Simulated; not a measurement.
# (AlN)2(GaN)1 [001] superlattice, started as zinc blende: phonon inputs changed

Which inputs matter for the phonons of (AlN)2(GaN)1 [001] superlattice, started as zinc blende, and which break the run?

Main program and level: unnamed code; DFT PBEsol, scalar-relativistic, plane waves, PAW.

The structure was built from a prototype and need not be the compound's stable phase.

## (1) The starting structure

Symmetry: I-4m2, No. 119, tetragonal system. Conventional cell: a = 3.128 Å, b = 3.128 Å, c = 13.216 Å, α = 90.00°, β = 90.00°, γ = 90.00°. Nearest to Al lie 4 N at 1.89 to 1.90 Å. Nearest to Ga lie 4 N at 1.95 Å. Nearest to N lie 4 Al at 1.90 Å. N has 2 Al at 1.89 Å and 2 Ga at 1.95 Å nearest. Farther neighbours and most contacts between anions are not listed.

As a file:

```cif
data_structure
_symmetry_space_group_name_H-M 'P 1'
_symmetry_Int_Tables_number 1
_cell_length_a 3.1279
_cell_length_b 3.1279
_cell_length_c 6.9684
_cell_angle_alpha 102.970
_cell_angle_beta 77.030
_cell_angle_gamma 90.000
_cell_volume 64.65
loop_
_atom_site_label
_atom_site_type_symbol
_atom_site_fract_x
_atom_site_fract_y
_atom_site_fract_z
_atom_site_occupancy
Al1 Al 0.99834 0.00166 0.00331 1
Al2 Al 0.33499 0.66501 0.33002 1
Ga3 Ga 0.66667 0.33333 0.66667 1
N4 N 0.41667 0.08333 0.16667 1
N5 N 0.75418 0.74582 0.49164 1
N6 N 0.07915 0.42085 0.84169 1
```

## (2) Modes at Γ

The cell comes from relaxations at this level that are not shown. The zone centre is the only wavevector solved here; it holds the modes that light can see, as far as symmetry allows. The response to a homogeneous field gives the Born charges and the dielectric tensor, and its change with displacement the Raman tensors.

input.yaml

```yaml
crystal:
  lattice:
    - [2.2117315951, 2.2117315951, 0.0]
    - [-2.2117315951, 2.2117315951, 0.0]
    - [2.2117315951, 0.0, 6.6080532205]
  atoms:
    - { symbol: Al, position: [-0.0016571346, 0.0016571346, 0.0033142691] }
    - { symbol: Al, position: [0.3349904679, 0.6650095321, 0.3300190642] }
    - { symbol: Ga, position: [0.6666666667, 0.3333333333, 0.6666666667] }
    - { symbol: "N", position: [0.4166666667, 0.0833333333, 0.1666666667] }
    - { symbol: "N", position: [0.7541805772, 0.7458194228, 0.4916388455] }
    - { symbol: "N", position: [0.0791527561, 0.4208472439, 0.8416944878] }
kpoints:
  mp_grid: { grid: [8, 8, 8] }
hamiltonian:
  xc: pbesol
scf:
  occupations: { method: fixed }
output:
  eigenvalues: true
phonons:
  method: dfpt
  dielectric: true
  rigid_motions: translations
  raman: true
```

The run is started by

```sh
> dft run input.yaml --threads 8 --pin off --max-ram 14336MiB --backend cpu --events-out ev --progress --plain --runs-dir out
```

Numbers of over 12 decimals in the logs are rounded to 6 here.

What it wrote:

```text
Warning: crystal.symmetry: narrowed to the stabiliser of the run's FFT grids — unitary ops 8 → 2. A phonons.method: dfpt run fills in the rows of the dynamical matrix that it does not solve by its symmetry operations, which is exact only for operations that map its FFT grids onto themselves: filled in by any other, the frequencies could depend on the order in which like atoms are typed, or, by more than the grids' own error, on where the crystal sits among the grids' points. Excluded: 6 operations. The run can therefore solve more perturbations, solve them on more k-points, or both, and cost more. [rest of the remark cut]
Engine: dft, aarch64-unknown-linux-gnu
Pseudopotentials: kind: paw
Pseudopotential: Al, paw, valence charge 3, recommended cutoff 420 eV (normal), Al.paw
Pseudopotential: Ga, paw, valence charge 13, recommended cutoff 420 eV (normal), Ga.paw
Pseudopotential: N, paw, valence charge 5, recommended cutoff 420 eV (normal), N.paw
Functional definition: PBEsol
  exchange = pbesol_x
  correlation = pbesol_c
Crystal: 6 atoms, lattice volume = 64.650 Å³
Basis set: ecut = 420 eV, 1275 PW (Γ), exchange–correlation on 48×48×96 points (8 copies of the dense FFT grid, shifted against one another)
Bands: 23, of which v1, the nominal top of the filled ones, is band 17 counted from 1 (16 counted from 0)
Symmetry: 8 space group operations
k-points: 260 of 512 (irreducible under 1 space group operation, time reversal used)
Non-local potential: Al, projectors of the file, l = 0: 2, l = 1: 2, l = 2: 1
Non-local potential: Ga, projectors of the file, l = 0: 2, l = 1: 2, l = 2: 3, l = 3: 1
Non-local potential: N, projectors of the file, l = 0: 2, l = 1: 2, l = 2: 1
PAW form: soft (Blöchl's): semilocal exchange-correlation on the pseudo side does not see the compensation charge
PAW frozen core: Al, regenerated for the run's functional, and the local potential with it (the file was generated under x = pbe(κ = 0.804, μ = 0.219515), c = pbe(β = 0.066725))
PAW frozen core: Ga, regenerated for the run's functional, and the local potential with it (the file was generated under x = pbe(κ = 0.804, μ = 0.219515), c = pbe(β = 0.066725))
PAW frozen core: N, regenerated for the run's functional, and the local potential with it (the file was generated under x = pbe(κ = 0.804, μ = 0.219515), c = pbe(β = 0.066725))
PAW one-centre angular grid: Al, 110 points (default); XC on 64 Gauss nodes
PAW one-centre angular grid: Ga, 590 points (default); XC on 64 Gauss nodes
PAW one-centre angular grid: N, 110 points (default); XC on 64 Gauss nodes
Initial density: superposition of atomic densities (neutral atoms: chi_scale 0, normalization atom), corrected by the library's trained network
Initial wavefunctions: pseudopotential atomic-orbital guess
Functional: x = pbesol(κ = 0.804, μ = 0.123457), c = pbesol(β = 0.046)
SCF iter   1: F=—  HF=-5934.674599 eV  |F-HF|=—  |Δ(HF+E_count)|=         —  Δρ=1.07e-2  dr2=7.79e-2  ethr=1.77e-3  ⟨swp⟩=4.6  Hψ=24485  notcnv=0  defer=1033
preconditioner: auto → none  [insulator: Δε(μ)=3.011 eV  Ē_g=14.966 eV  n_scr=12 (ndim 8)  ℏωp=26.9 eV  f_vac=0.000  ε∞_Penn≈4.2]
SCF iter   2: F=—  HF=-5934.656376 eV  |F-HF|=—  |Δ(HF+E_count)|=   1.82e-2  Δρ=4.82e-3  dr2=1.39e-2  ethr=2.29e-4  ⟨swp⟩=2.0  Hψ=11419  notcnv=0  defer=1040
SCF iter   3: F=—  HF=-5934.652364 eV  |F-HF|=—  |Δ(HF+E_count)|=   4.01e-3  Δρ=6.35e-4  dr2=2.64e-4  ethr=4.08e-5  ⟨swp⟩=2.0  Hψ=9555  notcnv=0  defer=1040
SCF iter   4: F=—  HF=-5934.652327 eV  |F-HF|=—  |Δ(HF+E_count)|=   3.69e-5  Δρ=4.31e-4  dr2=9.21e-5  ethr=7.75e-7  ⟨swp⟩=2.4  Hψ=8834  notcnv=0  defer=1025
SCF iter   5: F=—  HF=-5934.652318 eV  |F-HF|=—  |Δ(HF+E_count)|=   8.86e-6  Δρ=1.04e-4  dr2=4.61e-6  ethr=2.71e-7  ⟨swp⟩=2.0  Hψ=7803  notcnv=0  defer=475
SCF iter   6: F=—  HF=-5934.652317 eV  |F-HF|=—  |Δ(HF+E_count)|=   7.87e-7  Δρ=3.42e-5  dr2=2.86e-7  ethr=1.35e-8  ⟨swp⟩=2.0  Hψ=9235  notcnv=0  defer=470
SCF iter   7: F=—  HF=-5934.652317 eV  |F-HF|=—  |Δ(HF+E_count)|=   4.86e-8  Δρ=7.91e-6  dr2=3.94e-8  ethr=8.42e-10  ⟨swp⟩=2.0  Hψ=8017  notcnv=0  defer=470
SCF iter   8: F=—  HF=-5934.652317 eV  |F-HF|=—  |Δ(HF+E_count)|=  5.09e-11  Δρ=1.91e-6  dr2=9.45e-10  ethr=1.16e-10  ⟨swp⟩=2.0  Hψ=7778  notcnv=0  defer=470
SCF iter   9: F=-5934.652317 eV  HF=-5934.652317 eV  |F-HF|=1.27e-11  |Δ(HF+E_count)|=  7.29e-10  Δρ=2.49e-7  dr2=2.92e-11  ethr=1.00e-12  ⟨swp⟩=11.3  Hψ=34930  notcnv=0
SCF 1 converged in 9 iterations: F = -5934.652317 eV  dr2 = 2.92e-11
  greatest PAW one-centre occupation: 0.995 electrons in one spin orbital (limit 2), on the Ga atom at site 2 (counted from 0), in its partial waves of l = 2
NSCF: frozen V_eff on 3 k-points
DFPT response loops at Γ: preconditioner auto → Resta (q_TF=auto, 2.451 Å⁻¹)  ε∞=4.4 (no band partly filled); β = 1.00, the filter's whole step (`scf.mixing.beta` (0.50) is not read by the response loops at its default; to damp them type it under 1.00, their step now; it binds the ground state too); Broyden in place of MSR1
── the response to a field inside a basis, on 10×10×8 k-points: an SCF that follows is theirs, and a resumed run solves both again ──
Bands: 18, of which v1, the nominal top of the filled ones, is band 17 counted from 1 (16 counted from 0)
k-points: 220
Initial density: handed on by an earlier stage of this run
Initial wavefunctions: pseudopotential atomic-orbital guess (no wavefunctions were taken with the density)
Eigensolver: Dense (220 Hₖ)
SCF iter   1: F=—  HF=-5934.646505 eV  |F-HF|=—  |Δ(HF+E_count)|=         —  Δρ=3.63e-4  dr2=1.81e-5  ethr=1.00e-1
preconditioner: auto → none  [insulator: Δε(μ)=3.271 eV  Ē_g=12.715 eV  n_scr=12 (ndim 8)  ℏωp=26.9 eV  f_vac=0.000  ε∞_Penn≈5.5]
SCF iter   2: F=—  HF=-5934.646509 eV  |F-HF|=—  |Δ(HF+E_count)|=   4.58e-6  Δρ=1.89e-4  dr2=6.58e-6  ethr=5.33e-8
SCF iter   3: F=—  HF=-5934.646513 eV  |F-HF|=—  |Δ(HF+E_count)|=   3.75e-6  Δρ=7.66e-5  dr2=3.41e-6  ethr=1.94e-8
SCF iter   4: F=—  HF=-5934.646512 eV  |F-HF|=—  |Δ(HF+E_count)|=   1.33e-6  Δρ=7.94e-6  dr2=2.86e-8  ethr=1.00e-8
SCF iter   5: F=—  HF=-5934.646512 eV  |F-HF|=—  |Δ(HF+E_count)|=  3.56e-10  Δρ=3.59e-6  dr2=5.21e-9  ethr=8.40e-11
SCF iter   6: F=—  HF=-5934.646512 eV  |F-HF|=—  |Δ(HF+E_count)|=  7.53e-10  Δρ=1.93e-6  dr2=2.57e-9  ethr=1.53e-11
SCF iter   7: F=-5934.646512 eV  HF=-5934.646512 eV  |F-HF|=4.55e-12  |Δ(HF+E_count)|=  5.50e-10  Δρ=2.54e-7  dr2=2.30e-11  ethr=7.56e-12
SCF 1 converged in 7 iterations: F = -5934.646512 eV  dr2 = 2.30e-11
[...]
E_vpaw       = -483.558869  (= ΣTr[D̂ρ^β])
  E_aug_tail   = 0.000227  (compensation charges beyond the density's cutoff)
  E_ewald      = -1877.808408
  E_core_change = 0.985552  (= ΣΔE_core)
  E_smearing   = -0.000000  (= −TS)
  E_closure    = 0.000000  (closes the sum)
  Σ components = -5934.652317   (vs F -5934.652317, Δ=0.00e0)
--- Band table (eV; the first three rows and the last of 260) ---
  k-point 0: bands = [... 13 lower, 6.2064, 7.7192, 7.8346, 7.8346, 10.9756, 12.2965, 12.5209, 16.0460, ... 2 higher]
  k-point 1: bands = [... 13 lower, 6.3477, 7.5354, 7.7934, 7.7934, 11.1725, 11.8937, 12.9281, 15.8817, ... 2 higher]
  k-point 2: bands = [... 13 lower, 6.5805, 7.0924, 7.6780, 7.6780, 11.4278, 11.7219, 13.2648, 15.6731, ... 2 higher]
  k-point 259: bands = [... 13 lower, 4.8628, 4.9914, 5.6930, 5.7228, 10.9825, 12.9199, 13.1017, 15.0115, ... 2 higher]
--- Phonons (Γ-DFPT): 12 representative perturbations + reference, on 260 of 512 k-points (Σ response iterations 40) ---
  ASR residual: 5.487e-5 → 0.000e0 eV/Å²; symmetrization residual: 5.492e-6 eV/Å²
  The last average, over the group as it would stand without the narrowing to the FFT grids, took up to 1.860e-6 eV/Å² of the zone centre's force constants
  ASR residual per site (eV/Å²): 3.78e-5 3.78e-5 3.67e-5 5.49e-5 1.54e-5 1.54e-5
  Γ frequencies (cm⁻¹): 0.00 0.00 0.00 209.47 209.47 286.20 286.20 338.01 445.50 572.59 572.59 610.25 648.68 648.68 663.84 663.84 732.65 765.77
  ε∞ (high-frequency dielectric tensor):
        5.017644     0.000000    -0.000000
        0.000000     5.017644    -0.000000
       -0.000000    -0.000000     5.012508
  ε⁰ (static dielectric tensor: ions relaxed, cell fixed):
        9.093981    -0.000000    -0.000000
       -0.000000     9.093981    -0.000000
       -0.000000    -0.000000     9.159608
  ε⁰ − ε∞ (ionic part):
        4.076337    -0.000000    -0.000000
       -0.000000     4.076337     0.000000
       -0.000000     0.000000     4.147099
  softest optical mode at Γ: 209.47 cm⁻¹; the repairs (sum rule, projections) moved no ω² at Γ by more than (1.92 cm⁻¹)²
  Born effective charges Z* (e; rows j = field, columns β = displacement):
    site 0:
         2.53419   -0.01608   -0.00000
        -0.01608    2.53419   -0.00000
        -0.00000   -0.00000    2.67402
    site 1:
         2.53419    0.01608   -0.00000
         0.01608    2.53419   -0.00000
        -0.00000   -0.00000    2.67402
    site 2:
         2.62462    0.00000   -0.00000
         0.00000    2.62462   -0.00000
        -0.00000   -0.00000    2.39487
    site 3:
        -2.58032    0.00000   -0.00000
         0.00000   -2.58032    0.00000
         0.00000    0.00000   -2.68988
    site 4:
        -2.55634    0.11848    0.00000
         0.11848   -2.55634    0.00000
         0.00000    0.00000   -2.52652
    site 5:
        -2.55634   -0.11848    0.00000
        -0.11848   -2.55634    0.00000
        -0.00000    0.00000   -2.52652
  Z* charge neutrality: 3.912e-3 e pre-enforcement
  solved inside a basis spanned on kpoints, on 10×10×8 k-points transformed towards the longest dipole: ε∞ is read to err by 1.8e-2, Z* by 1.5e-2 e (field_mesh: kpoints solves on kpoints); Z* is corrected for what the basis lacks
  Raman tensors (in the event stream and the table raman_tensors.tsv): an entry may err by 6.0e-3 Å², one of the second-order susceptibility by 7.0e-3 pm/V (basis, points and sum rule); their sum over the sites missed zero by 1.004e-4 Å² ahead of its enforcement
  optical modes at Γ without the LO–TO term, one row a degenerate level:
      ω (cm⁻¹)  modes    IR ((D/Å)²/amu)  static Raman (Å⁴/amu)  depolarisation
        209.47      2             0.2719                 0.5461           0.750
        286.20      2             0.0059                 1.0155           0.750
        338.01      1             0.4475                 1.2010           0.750
        445.50      1             0.0000                10.8421           0.070
        572.59      2            39.7853                27.5131           0.750
        610.25      1            42.4788                16.2241           0.750
        648.68      2            23.7250                20.8752           0.750
        663.84      2            27.8159                 3.5331           0.750
        732.65      1             4.1445                 0.2995           0.750
        765.77      1             0.0000                 7.6726           0.004
  optical modes at Γ + LO–TO along q̂ = [1.0000, 0.0000, 0.0000]:
      ω (cm⁻¹)  modes    IR ((D/Å)²/amu)  static Raman (Å⁴/amu)  depolarisation
        209.47      1             0.1360                 0.2730           0.750
        210.59      1             0.0376                 0.3827           0.750
        286.20      1             0.0029                 0.5077           0.750
        286.22      1             0.0007                 0.4843           0.750
        338.01      1             0.4475                 1.2010           0.750
        445.50      1             0.0000                10.8421           0.070
        572.59      1            19.8927                13.7566           0.750
        603.66      1             1.1004                 2.2172           0.750
        610.25      1            42.4788                16.2241           0.750
        648.68      1            11.8625                10.4376           0.750
        655.82      1             0.0880                 3.1663           0.750
        663.84      1            13.9080                 1.7666           0.750
        732.65      1             4.1445                 0.2995           0.750
        765.77      1             0.0000                 7.6726           0.004
        833.96      1            44.5752                32.9216           0.750
  optical modes at Γ + LO–TO along q̂ = [0.0000, 1.0000, 0.0000]:
      ω (cm⁻¹)  modes    IR ((D/Å)²/amu)  static Raman (Å⁴/amu)  depolarisation
        209.47      1             0.1360                 0.2730           0.750
        210.59      1             0.0376                 0.3827           0.750
        286.20      1             0.0029                 0.5077           0.750
        286.22      1             0.0007                 0.4843           0.750
        338.01      1             0.4475                 1.2010           0.750
        445.50      1             0.0000                10.8421           0.070
        572.59      1            19.8927                13.7566           0.750
        603.66      1             1.1004                 2.2172           0.750
        610.25      1            42.4788                16.2241           0.750
        648.68      1            11.8625                10.4376           0.750
        655.82      1             0.0880                 3.1663           0.750
        663.84      1            13.9080                 1.7666           0.750
        732.65      1             4.1445                 0.2995           0.750
        765.77      1             0.0000                 7.6726           0.004
        833.96      1            44.5752                32.9216           0.750
  optical modes at Γ + LO–TO along q̂ = [0.0000, 0.0000, 1.0000]:
      ω (cm⁻¹)  modes    IR ((D/Å)²/amu)  static Raman (Å⁴/amu)  depolarisation
        209.47      2             0.2719                 0.5461           0.750
        286.20      2             0.0059                 1.0155           0.750
        340.03      1             0.0962                 0.8710           0.750
        445.50      1             0.0000                10.8421           0.070
        572.59      2            39.7853                27.5131           0.750
        648.68      2            23.7250                20.8752           0.750
        663.84      2            27.8159                 3.5331           0.750
        714.42      1             2.8208                 3.7792           0.750
        765.77      1             0.0000                 7.6726           0.004
        840.97      1            44.1538                24.0605           0.750
[key lines of the parts left out:]
SCF converged after 9 iterations
Free energy (F): -5934.652317 eV
Fermi energy:    7.834587 eV
```

Elapsed: 5.2 min, on 8 threads of Arm Neoverse V2, shared host; peak memory 3.3 GiB.

This step gave:

- gap on the k-mesh: 3.141 eV
- volume per atom: 10.77 Å³
- sum-rule residual before enforcement: 5.49e-5 eV/Å²
- miss of the charge sum rule: 0.003912 e
- estimated error of the dielectric tensor: 0.01785
- estimated error of the Born charges: 0.01496 e
- point group: -42m
- highest optical mode at the zone centre (no LO-TO term): 765.8 cm⁻¹
- lowest optical zone-centre mode: 209.5 cm⁻¹
- mean high-frequency dielectric constant: 5.016
- largest Born charge (third of the trace): -2.617 e
- mean static dielectric constant: 9.116
- top of the zone-centre spectrum with the field: 841.0 cm⁻¹

Without the LO-TO term. Patterns of degenerate modes are one choice out of their space. Modes at Γ, with each element's share of the kinetic energy:

| mode | frequency (cm⁻¹) | symmetry | Al % | Ga % | N % |
| --- | --- | --- | --- | --- | --- |
| 1 | 0.0 | acoustic | 33 | 42 | 25 |
| 2 | 0.0 | acoustic | 33 | 42 | 25 |
| 3 | 0.0 | acoustic | 33 | 42 | 25 |
| 4 | 209.5 | E | 35 | 48 | 17 |
| 5 | 209.5 | E | 35 | 48 | 17 |
| 6 | 286.2 | E | 75 | 0 | 24 |
| 7 | 286.2 | E | 75 | 0 | 24 |
| 8 | 338.0 | B2 | 31 | 50 | 19 |
| 9 | 445.5 | A1 | 73 | 0 | 27 |
| 10 | 572.6 | E | 3 | 9 | 88 |
| 11 | 572.6 | E | 3 | 9 | 88 |
| 12 | 610.2 | B2 | 23 | 4 | 73 |
| 13 | 648.7 | E | 25 | 0 | 75 |
| 14 | 648.7 | E | 25 | 0 | 75 |
| 15 | 663.8 | E | 29 | 0 | 71 |
| 16 | 663.8 | E | 29 | 0 | 71 |
| 17 | 732.6 | B2 | 13 | 4 | 83 |
| 18 | 765.8 | A1 | 27 | 0 | 73 |

Displacements in mode 5 (209.5 cm⁻¹), the largest set to 1:
```
Al1  0.06 -0.95  0.00
Al2 -0.17 -0.96  0.00
Ga3  0.06  1.00  0.00
N4  -0.05 -0.89  0.00
N5  -0.66 -0.24  0.00
N6   0.64 -0.16  0.00
```

Displacements in mode 11 (572.6 cm⁻¹), the largest set to 1:
```
Al1  0.05 -0.10  0.00
Al2  0.10 -0.13  0.00
Ga3  0.11 -0.17  0.00
N4   0.02 -0.03  0.00
N5  -0.95  1.00  0.00
N6   0.11  0.33  0.00
```

Before it was imposed, the acoustic sum rule was missed by 5.5e-5 eV/Å² and the charge sum rule by 0.0039 e. Small misses are needed for a sound result but don't prove that mesh and cutoff are converged. The lowest optical mode is real, 209 cm⁻¹.

The log warns of the k mesh: “the force constants stand on the 8×8×8 k-mesh, whose period is 12.90 times the interband length at k = (0.0000, 0.0000, 0.0000), direct gap 3.141 eV, under 14: take them and everything formed from them as unconverged”.

[end of part 1 of 3]

[Logs are printed without paths, hosts, clocks, repeated set-up lines and the standing remarks that a program may print on its own settings, such as how far it seeks lower states.]

[Hosts, paths, dates, database ids (printed as entryN), source tags and the programs' standing remarks are cut or masked in the printed files.]
